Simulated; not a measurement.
## CdO (model cell, started as layered BN type): heat capacity C_V against temperature, fitted and tested on a withheld row

System: CdO (model cell, started as layered BN type), 2 Cd and 2 O in the cell, space group P6_3/mmc. Cell as run: a = 3.800, b = 3.800, c = 4.673 Å, angles 90.0, 90.0, 120.0°, 4 atoms. From the study “CdO (model cell, started as layered BN type): from the cell to its phonons”.

Method: DFT LDA, scalar-relativistic, plane waves, PAW; PAW set soft_1. Settings shared by all rows: cutoff 420 eV, 12×12×12 k-mesh, 2×2×2 q-mesh, Methfessel-Paxton occupations, smearing width 0.2 eV, PAW set soft 1. The program's warnings: phonon interpolation lacks quadrupole term. The q mesh stands for a supercell only 7.6 Å across, so branches between the solved wavevectors are rough. The starting cell was built on a prototype and not taken from a measurement, so the phase need not exist. These are harmonic frequencies at zero temperature: anharmonic shifts, linewidths and thermal expansion are left out.

Harmonic thermodynamic functions per atom, from the density of states. Interpolated from a 2×2×2 q mesh, rough between the solved points.

The table, with one value held back:

| temperature (K) | heat capacity C_V (J/mol-atom/K) |
| --- | --- |
| 0 | 0.00 |
| 50 | 5.90 |
| 100 | 11.74 |
| 200 | 18.71 |
| 300 | 21.65 |
| 400 | 22.96 |
| 500 | 23.63 |
| 600 | ? |
| 700 | 24.25 |
| 800 | 24.41 |
| 900 | 24.52 |
| 1000 | 24.60 |

**Question.** Choose a law, fit it, and give the withheld heat capacity C_V (temperature = 600 K).

**Law.** At high temperature the harmonic heat capacity approaches 3R as C_V = 3R (1 − Θ²/20T² + b/T⁴), a parabola in 1/T², with Θ the second-moment Debye temperature. Only rows above 0.85 × 3R are used. In symbols, C_V = c0 + c1 w + c2 w², w = 10⁴/T², with heat capacity C_V in J/mol-atom/K.

**Fit.** Least squares on 7 rows gives c0 = 24.9367, c1 = -34.355 and c2 = 43.0103.

| temperature (K) | w | computed | fit | computed − fit |
| --- | --- | --- | --- | --- |
| 300 | 0.11111 | 21.65 | 21.650 | 0.000 |
| 400 | 0.0625 | 22.96 | 22.958 | 0.002 |
| 500 | 0.04 | 23.63 | 23.631 | -0.001 |
| 700 | 0.020408 | 24.25 | 24.253 | -0.003 |
| 800 | 0.015625 | 24.41 | 24.410 | 0.000 |
| 900 | 0.012346 | 24.52 | 24.519 | 0.001 |
| 1000 | 0.01 | 24.60 | 24.597 | 0.003 |

The intercept, 24.94, stands against 3R = 24.94 J/(mol K). From the linear term, Θ = √(−20 × 10⁴ c1 / c0) = 525 K.

**Prediction.** At temperature = 600 K, w = 0.027778, so the law predicts 24.016 J/mol-atom/K. The computed value is 24.02 J/mol-atom/K, within one unit of its last digit of the prediction. The row lies between fitted rows, so this is an interpolation. The miss is of the size of the rounding of the printed values.

Measured cost: 7.6 min on 4 threads of Arm Neoverse V1, shared host (DFPT phonons, LDA, CdO, 4 atoms, k-mesh 12×12×12, cutoff 420 eV, q-mesh 2×2×2).

[Hosts, paths, dates, database ids (printed as entryN), source tags and the programs' standing remarks are cut or masked in the printed files.]
